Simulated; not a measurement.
# Electron–phonon scattering in GaCuW in the AlB2 type, part 3 of 4

Question: is the lattice of GaCuW in the AlB2 type stable, and if so, what are its coupling constant and resistivity?

DFT PBE, scalar-relativistic, plane waves, PAW; PAW set soft_1.

So far. Step 4 (Tight relaxation): The largest force is now zero by symmetry and the largest stress component 0.0047 GPa, small enough for phonons. Step 5 (Lattice stability: q 2×2×2, k 4×4×6): Among the solved wavevectors the lowest mode, translations apart, is 74.9 cm⁻¹, so these are real on this k mesh. The relaxed cell has a = 4.230, c = 2.760 Å (conventional setting).

The structure was built from a prototype and need not be the compound's stable phase.

### 6. Coupling and resistivity: q 2×2×2, k 4×4×6, scattering 8×8×12

The cheapest meshes give a first estimate and the cost of a run.

input.yaml reads:

```yaml
crystal:
  lattice:
    - [4.2302088612, 0.0, 0.0]
    - [-2.1151044306, 3.6634683371, 0.0]
    - [0.0, 0.0, 2.7597669953]
  atoms:
    - { symbol: W, position: [0.0, 0.0, 0.0] }
    - { symbol: Ga, position: [0.3333333333, 0.6666666667, 0.5] }
    - { symbol: Cu, position: [0.6666666667, 0.3333333333, 0.5] }
kpoints:
  mp_grid: { grid: [4, 4, 6] }
hamiltonian:
  xc: pbe
  pseudopotentials: { kind: paw, paw: { folder: soft_1 } }
scf:
  occupations: { method: methfessel_paxton, width: 0.2 }
output:
  eigenvalues: true
phonons:
  method: dfpt
  qmesh: [2, 2, 2]
  temperatures: { t_max: 1000, t_step: 50 }
  qpath:
    path:
      - [[0.0, 0.0, 0.0], [0.5, 0.0, 0.0], [0.33333333, 0.33333333, 0.0], [0.0, 0.0, 0.0], [0.0, 0.0, 0.5], [0.5, 0.0, 0.5], [0.33333333, 0.33333333, 0.5], [0.0, 0.0, 0.5]]
      - [[0.5, 0.0, 0.5], [0.5, 0.0, 0.0]]
      - [[0.33333333, 0.33333333, 0.5], [0.33333333, 0.33333333, 0.0]]
    npoints: 10
  electrical_resistivity:
    mesh: [8, 8, 12]
    temperatures: [20.0, 50.0, 77.0, 100.0, 150.0, 200.0, 300.0, 400.0, 600.0, 800.0]
  superconductivity: { mesh: [8, 8, 12], eliashberg_equations: false }
  electron_occupations: "off"
```

On the command line:

```console
> dft run input.yaml --threads 4 --pin off --max-ram 12288MiB --backend cpu --events-out ev --progress --plain --runs-dir out
```

Numbers of over 12 decimals in the logs are rounded to 6 here.

Output:

```text
[...]
Crystal: 3 atoms, lattice volume = 42.769 Å³
Basis set: ecut = 420 eV, 843 PW (Γ), exchange–correlation on 60×60×40 points (8 copies of the dense FFT grid, shifted against one another)
Bands: 28, of which v1, the nominal top of the filled ones, is band 23 counted from 1 (22 counted from 0)
Symmetry: 12 space group operations
k-points: 16 of 96 (time reversal used)
[...]
SCF iter   1: F=—  HF=-20794.867666 eV  |F-HF|=—  |Δ(HF+E_count)|=         —  Δρ=1.69e-1  dr2=8.79e0  ethr=3.10e-3  ⟨swp⟩=4.2  Hψ=1507  notcnv=0
[...]
SCF iter  12: F=-20793.375461 eV  HF=-20793.375461 eV  |F-HF|=0.00e0  |Δ(HF+E_count)|=  2.18e-11  S|Δr|=    0.00e0  Δρ=1.78e-8  dr2=8.33e-14  ethr=1.00e-12  ⟨swp⟩=5.0  Hψ=1861  notcnv=0
SCF 1 converged in 12 iterations: F = -20793.375461 eV  dr2 = 8.33e-14
[...]
SCF iter   3: F=-20793.375461 eV  HF=-20793.375461 eV  |F-HF|=0.00e0  |Δ(HF+E_count)|=  7.28e-12  S|Δr|=    0.00e0  Δρ=1.12e-7  dr2=4.22e-12  ethr=1.00e-12  ⟨swp⟩=1.5  Hψ=998  notcnv=0
SCF 2 converged in 3 iterations: F = -20793.375461 eV  dr2 = 4.22e-12
[...]
SCF iter   1: F=—  HF=-20794.867666 eV  |F-HF|=—  |Δ(HF+E_count)|=         —  Δρ=1.69e-1  dr2=8.79e0  ethr=3.10e-3  ⟨swp⟩=4.2  Hψ=1507  notcnv=0
[...]
SCF iter  12: F=-20793.375461 eV  HF=-20793.375461 eV  |F-HF|=3.64e-12  |Δ(HF+E_count)|=  1.46e-11  S|Δr|=    0.00e0  Δρ=1.75e-8  dr2=7.99e-14  ethr=1.00e-12  ⟨swp⟩=2.6  Hψ=897  notcnv=0
SCF 3 converged in 12 iterations: F = -20793.375461 eV  dr2 = 7.99e-14
[...]
SCF converged after 12 iterations
[...]
Free energy (F): -20793.375461 eV
[...]
Internal energy: -20793.362023 eV  (E = F + TS)
E sigma→0 (E₀):  -20793.372101 eV
Entropy (-TS):   -0.013438 eV (-4.479 meV/atom)
Fermi energy:    17.307071 eV
[...]
--- Band table (eV; the first three rows and the last of 16) ---
  k-point 0: bands = [... 19 lower, 14.4909, 14.5557, 14.5557, 19.0252, 19.6359, 19.6359, 20.8858, 20.8858, ... 1 higher]
  k-point 1: bands = [... 19 lower, 15.2439, 15.2439, 15.4143, 17.8478, 17.8478, 19.3320, 22.0211, 22.9888, ... 1 higher]
  k-point 2: bands = [... 19 lower, 16.0733, 16.3355, 16.3355, 16.7110, 16.7110, 20.3170, 20.7989, 22.2500, ... 1 higher]
  k-point 15: bands = [... 19 lower, 14.8911, 15.2584, 15.6529, 16.2120, 18.2339, 19.5934, 20.2820, 21.3498, ... 1 higher]
[...]
ASR residual: 1.224e-5 → 0.000e0 eV/Å²; symmetrization residual: 2.351e-7 eV/Å²
  ASR residual per site (eV/Å²): 1.08e-5 3.11e-6 1.22e-5
  Γ frequencies (cm⁻¹): 0.00 0.00 0.00 93.40 128.89 170.98 170.98 249.44 249.44
--- Phonons (arbitrary-q DFPT): 4 irreducible q on the 2×2×2 mesh ---
[...]
interpolated dispersion: 93 rows × 9 modes
[...]
--- Electrical resistivity: potentials and phonons of a 2×2×2 supercell ---
  scattering by harmonic phonons alone, with no dipole-dipole term; scattering by other electrons, impurities, surfaces and spin disorder is left out, and so is spin–orbit coupling
  the resistivity is that of a variational response, whose dependence on the energy is improved iteratively
  at the Fermi level of each mesh (of a tensor a third of its trace):
           mesh   spin    states/(eV spin)  plasma energy (eV)         λ      λ_tr    ħω_log (meV)
         8×8×12                     1.1222              4.4842    0.4428    0.4753          13.104
          4×4×6                     0.8958              4.0432    0.3546    0.4157          13.152
  resistivity on the deck's mesh, µΩ·cm:
     T (K)       trace/3  mesh converged            xx            yy            zz    lowest order   relaxation time
     20.00     7.9158e-2              no     1.0203e-1     1.0203e-1     3.3419e-2       1.5675e-1         8.4395e-2
     50.00      2.2459e0              no      2.7934e0      2.7934e0      1.1509e0        2.7573e0          2.2685e0
     77.00      5.5770e0              no      6.9318e0      6.9318e0      2.8673e0        6.1755e0          5.6315e0
    100.00      8.5336e0              no      1.0610e1      1.0610e1      4.3803e0        9.1668e0          8.6214e0
    150.00      1.4756e1              no      1.8345e1      1.8345e1      7.5769e0        1.5520e1          1.4914e1
    200.00      2.0701e1              no      2.5718e1      2.5718e1      1.0667e1        2.1669e1          2.0925e1
    300.00      3.2132e1              no      3.9840e1      3.9840e1      1.6716e1        3.3649e1          3.2469e1
    400.00      4.3242e1              no      5.3505e1      5.3505e1      2.2716e1        4.5445e1          4.3677e1
    600.00      6.5146e1              no      8.0323e1      8.0323e1      3.4792e1        6.8936e1          6.5740e1
    800.00      8.7147e1              no      1.0718e2      1.0718e2      4.7085e1        9.2636e1          8.7886e1
  mean free path at 20 K (of a tensor a third of its trace): 2416 nm by what each carries, 1610 by the Fermi surface alone
[...]
the resistivity times a path that all electrons share, by the Fermi surface of the deck's mesh alone (a third of the trace): 1.200e-15 Ω·m²
  not converged in the mesh (λ; λ_tr; the resistivity at 20 K by 5.26 %; the resistivity at 50 K by 9.98 %; the resistivity at 77 K by 10.55 %; the resistivity at 100 K by 10.71 %; the resistivity at 150 K by 11.19 %; the resistivity at 200 K by 11.84 %; the resistivity at 300 K by 13.21 %; the resistivity at 400 K by 14.47 %; the resistivity at 600 K by 16.39 %; the resistivity at 800 K by 17.38 %): between neighbou [...]
  vibrations of 8 cells: unjudged by the run; compare a larger repeat
  the changes of the potential over all sites missed a rigid shift's by 0.00 % (the site terms' by 0.02 %)
  between the force constants' wavevectors the phonons are obtained by Fourier interpolation alone: phonons.electron_occupations is off
--- Superconductivity: potentials and phonons of a 2×2×2 supercell ---
  pairing by harmonic phonons, in the closed forms alone; spin fluctuations are left out, and so is spin–orbit coupling
           mesh         λ    ħω_log (meV)  μ* declared at (meV)
         8×8×12    0.4428          13.104               15.160
          4×4×6    0.3546          13.152               15.254
  λ by the species' shares of the modes' patterns: W 0.2342, Ga 0.0919, Cu 0.1167
  transition temperature on the deck's mesh (K), isotropic and anisotropic, restricted to the Fermi surface (FSR) and over the full bandwidth (FBW), and the last with the density of states resolved in a narrower window:
        μ*   McMillan   Allen–Dynes      iso. FSR      iso. FBW    aniso. FSR    aniso. FBW  narrow window
      0.08      1.552         1.583             -             -             -             -              -
      0.10      1.087         1.107             -             -             -             -              -
      0.12      0.716         0.727             -             -             -             -              -
      0.13      0.564         0.573             -             -             -             -              -
      0.14      0.434         0.441             -             -             -             -              -
      0.16      0.237         0.240             -             -             -             -              -
      0.20      0.043         0.044             -             -             -             -              -
  not judged without the Eliashberg equations: between neighbouring meshes, the two finest first, λ moves by 19.91 %
  vibrations of 8 cells: unjudged by the run; compare a larger repeat
[...]
```

Elapsed: 57 s, on 4 threads of Arm Neoverse V2, shared host; peak memory 0.6 GiB; 3.5 min of CPU time.

This step gave:

```yaml
resistivity_at_300_k: 32.13 μΩ cm, mean of the axes
coupling_constant_lambda: 0.4428
density_of_states_at_the_fermi_level: 1.122 states/eV a spin and cell
log_mean_phonon_energy_omega_log: 13.1 meV
transport_coupling_constant_lambda_tr: 0.4694, 0.4694, 0.4871 (xx, yy, zz)
drude_plasma_energy: 3.646, 3.646, 5.808 eV (xx, yy, zz)
resistivity_times_mean_free_path: 14.77, 14.77, 6.464 × 10⁻¹⁶ Ω m² (xx, yy, zz)
second_moment_phonon_energy_omega: 15.16 meV
```

Some points of the scattering mesh along the symmetry lines, up to three branches each (those of largest λ), at most 39 rows; the frequencies are those of the scattering step, which can differ from the solved and plainly interpolated ones; single rows converge slowly. Mode couplings:

| q1 | q2 | q3 | branch | ħω (meV) | λ_q | half width (meV) |
| --- | --- | --- | --- | --- | --- | --- |
| 0.25 | 0.25 | 0 | 1 | 8.32 | 0.265 | 0.0646 |
| 0.25 | 0.25 | 0 | 3 | 11.71 | 0.17 | 0.0824 |
| 0.25 | 0.25 | 0 | 6 | 14.08 | 0.109 | 0.0761 |
| 0 | 0 | 0.3333 | 1 | 11.72 | 0.397 | 0.192 |
| 0 | 0 | 0.3333 | 4 | 13.58 | 0.171 | 0.111 |
| 0 | 0 | 0.3333 | 5 | 19.4 | 0.0334 | 0.0443 |
| 0.375 | 0 | 0.5 | 1 | 11.66 | 0.171 | 0.0819 |
| 0.375 | 0 | 0.5 | 2 | 12.77 | 0.154 | 0.0888 |
| 0.375 | 0 | 0.5 | 5 | 16.88 | 0.0648 | 0.0651 |
| 0.5 | 0 | 0.5 | 1 | 11.9 | 0.136 | 0.0678 |
| 0.5 | 0 | 0.5 | 2 | 12.35 | 0.184 | 0.0989 |
| 0.5 | 0 | 0.5 | 4 | 17.1 | 0.0785 | 0.0809 |
| 0.5 | 0 | 0 | 2 | 9.56 | 0.157 | 0.0505 |
| 0.5 | 0 | 0 | 3 | 12.17 | 0.172 | 0.0898 |
| 0.5 | 0 | 0 | 6 | 13.86 | 0.0843 | 0.057 |

By its own test the run is not converged in the mesh. λ = 0.443 and 32.1 μΩ cm at 300 K. The run's own test puts 13 % between its two finest meshes on the component of the resistivity at 300 K that moves most, so it is not converged. By the run's own test λ moves by 20 % between its two finest scattering meshes.

### 7. Coupling and resistivity: q 3×3×3, k 6×6×9, scattering 8×8×12

The next rung changes the q mesh, which sets the reach of the force constants and couplings; the k mesh of the density and its response; the phonon self-energy between the q points, now taken in.

Changes to input.yaml since step 6:

```diff
@@ -10,3 +10,3 @@
 kpoints:
-  mp_grid: { grid: [4, 4, 6] }
+  mp_grid: { grid: [6, 6, 9] }
 hamiltonian:
@@ -20,3 +20,3 @@
   method: dfpt
-  qmesh: [2, 2, 2]
+  qmesh: [3, 3, 3]
   temperatures: { t_max: 1000, t_step: 50 }
@@ -31,3 +31,2 @@
     temperatures: [20.0, 50.0, 77.0, 100.0, 150.0, 200.0, 300.0, 400.0, 600.0, 800.0]
-  superconductivity: { mesh: [8, 8, 12], eliashberg_equations: false }
-  electron_occupations: "off"
+  superconductivity: { mesh: [8, 8, 12] }
```

Output:

```text
[...]
Crystal: 3 atoms, lattice volume = 42.769 Å³
Basis set: ecut = 420 eV, 843 PW (Γ), exchange–correlation on 60×60×40 points (8 copies of the dense FFT grid, shifted against one another)
Bands: 28, of which v1, the nominal top of the filled ones, is band 23 counted from 1 (22 counted from 0)
Symmetry: 12 space group operations
k-points: 35 of 324 (time reversal used)
[...]
gaps at the Fermi level over the full bandwidth under μ* = 0.1, 0.295 K: 0.065 to 0.469 meV
[...]
not converged in the mesh (λ, the transition temperature): between neighbouring meshes, the two finest first, λ moves by 21.84 % and the anisotropic transition temperature over the full bandwidth at μ* = 0.13 by 83.38 %; converged means that the two finest part by at most 2.00 % and 5.00 %
  vibrations of 27 cells: unjudged by the run; compare a larger repeat
[...]
[key lines of the parts left out:]
SCF converged after 12 iterations
Free energy (F): -20793.389067 eV
Fermi energy:    17.337506 eV
```

It took 8.1 min on 4 threads; peak memory 5.3 GiB.

Numbers from this step:

| Item | Value |
| --- | --- |
| zero point energy | 0.08437 eV/cell |
| highest frequency, solved or plainly interpolated | 264.7 cm⁻¹ |
| Debye temperature (second moment) | 302 K |
| resistivity at 300 K | 31.42 μΩ cm, mean of the axes |
| coupling constant λ | 0.4302 |
| density of states at the Fermi level | 1.148 states/eV a spin and cell |
| log mean phonon energy ħω_log | 13.66 meV |
| transport coupling constant λ_tr | 0.4711, 0.4711, 0.4497 (xx, yy, zz) |
| Drude plasma energy | 3.66, 3.66, 5.856 eV (xx, yy, zz) |
| resistivity times mean free path | 14.65, 14.65, 6.325 × 10⁻¹⁶ Ω m² (xx, yy, zz) |
| second-moment phonon energy ħω₂ | 15.65 meV |

By its own test the run is not converged in the mesh. λ = 0.430 and 31.4 μΩ cm at 300 K, against 0.443 and 32.1 in the run with q 2×2×2, k 4×4×6, scattering 8×8×12 (-2.8 % and -2.2 %). The run's own test puts 12 % between its two finest meshes on the component of the resistivity at 300 K that moves most, more than that change; on the next coarser mesh the mean ρ changes by -3.8 % between the two runs, against -2.2 % on the finest. By the run's own test λ moves by 22 % between its two finest scattering meshes.

### 8. Coupling and resistivity: scattering mesh 18×18×20

The next rung changes the scattering mesh, which samples the Fermi surface.

Changes to input.yaml since step 7:

```diff
@@ -29,4 +29,4 @@
   electrical_resistivity:
-    mesh: [8, 8, 12]
+    mesh: [18, 18, 20]
     temperatures: [20.0, 50.0, 77.0, 100.0, 150.0, 200.0, 300.0, 400.0, 600.0, 800.0]
-  superconductivity: { mesh: [8, 8, 12] }
+  superconductivity: { mesh: [18, 18, 20] }
```

Output:

```text
[...]
Crystal: 3 atoms, lattice volume = 42.769 Å³
Basis set: ecut = 420 eV, 843 PW (Γ), exchange–correlation on 60×60×40 points (8 copies of the dense FFT grid, shifted against one another)
Bands: 28, of which v1, the nominal top of the filled ones, is band 23 counted from 1 (22 counted from 0)
Symmetry: 12 space group operations
k-points: 35 of 324 (time reversal used)
[...]
none_found: no transition down to 0.1 K
[...]
converged in the mesh: between neighbouring meshes, the two finest first, λ moves by 0.58 % and the anisotropic transition temperature over the full bandwidth at μ* = 0.13 by 4.68 %; converged means that the two finest part by at most 2.00 % and 5.00 %
  vibrations of 27 cells: unjudged by the run; compare a larger repeat
[...]
[key lines of the parts left out:]
SCF converged after 12 iterations
Free energy (F): -20793.389067 eV
Fermi energy:    17.337506 eV
```

The job ended after 9.6 min (4 threads; peak memory 5.3 GiB).

This step gave:

- resistivity at 300 K: 29.64 μΩ cm, mean of the axes
- coupling constant λ: 0.4094
- density of states at the Fermi level: 1.11 states/eV a spin and cell
- log mean phonon energy ħω_log: 13.63 meV
- transport coupling constant λ_tr: 0.4411, 0.4411, 0.424 (xx, yy, zz)
- Drude plasma energy: 3.748, 3.748, 5.543 eV (xx, yy, zz)
- resistivity times mean free path: 13.54, 13.54, 7.061 × 10⁻¹⁶ Ω m² (xx, yy, zz)
- second-moment phonon energy ħω₂: 15.70 meV

By its own test the run is not converged in the mesh. λ = 0.409 and 29.6 μΩ cm at 300 K, against 0.430 and 31.4 in the run with q 3×3×3, k 6×6×9, scattering 8×8×12 (-4.8 % and -5.7 %). The run's own test puts 14 % between its two finest meshes on the component of the resistivity at 300 K that moves most, more than that change.

### 9. Electron–phonon run: q 3×3×3, k 9×9×9, scattering 12×12×16

The next rung changes the k mesh of the density and its response; the scattering mesh, which samples the Fermi surface.

Changes to input.yaml since step 8:

```diff
@@ -10,3 +10,3 @@
 kpoints:
-  mp_grid: { grid: [6, 6, 9] }
+  mp_grid: { grid: [9, 9, 9] }
 hamiltonian:
@@ -29,4 +29,4 @@
   electrical_resistivity:
-    mesh: [18, 18, 20]
+    mesh: [12, 12, 16]
     temperatures: [20.0, 50.0, 77.0, 100.0, 150.0, 200.0, 300.0, 400.0, 600.0, 800.0]
-  superconductivity: { mesh: [18, 18, 20] }
+  superconductivity: { mesh: [12, 12, 16] }
```

Output:

```text
[...]
Crystal: 3 atoms, lattice volume = 42.769 Å³
Basis set: ecut = 420 eV, 843 PW (Γ), exchange–correlation on 60×60×40 points (8 copies of the dense FFT grid, shifted against one another)
Bands: 28, of which v1, the nominal top of the filled ones, is band 23 counted from 1 (22 counted from 0)
Symmetry: 12 space group operations
k-points: 60 of 729 (time reversal used)
[...]
0.14      0.275         0.279         0.243         0.246         0.359         0.363          0.361
      0.16      0.133         0.135         0.117         0.120         0.202         0.206          0.204
      0.20      0.016         0.016    none_found    none_found    none_found    none_found     none_found
  none_found: no transition down to 0.1 K
[...]
vibrations of 27 cells: unjudged by the run; compare a larger repeat
[...]
[key lines of the parts left out:]
SCF converged after 12 iterations
Free energy (F): -20793.390175 eV
Fermi energy:    17.310445 eV
```

Run time: 12 min. Hardware: 4 threads; peak memory 5.4 GiB.

Numbers from this step:

* zero point energy: 0.08462 eV/cell
* highest frequency, solved or plainly interpolated: 265.1 cm⁻¹
* Debye temperature (second moment): 303 K
* resistivity at 300 K: 28.99 μΩ cm, mean of the axes
* coupling constant λ: 0.414
* density of states at the Fermi level: 1.127 states/eV a spin and cell
* log mean phonon energy ħω_log: 13.71 meV
* transport coupling constant λ_tr: 0.4582, 0.4582, 0.4369 (xx, yy, zz)
* Drude plasma energy: 3.881, 3.881, 5.522 eV (xx, yy, zz)
* resistivity times mean free path: 12.69, 12.69, 7.445 × 10⁻¹⁶ Ω m² (xx, yy, zz)
* second-moment phonon energy ħω₂: 15.76 meV

(Continued in part 4 of 4.)

[Logs are printed without paths, hosts, clocks, repeated set-up lines and the standing remarks that a program may print on its own settings, such as how far it seeks lower states.]

[Hosts, paths, dates, database ids (printed as entryN), source tags and the programs' standing remarks are cut or masked in the printed files.]
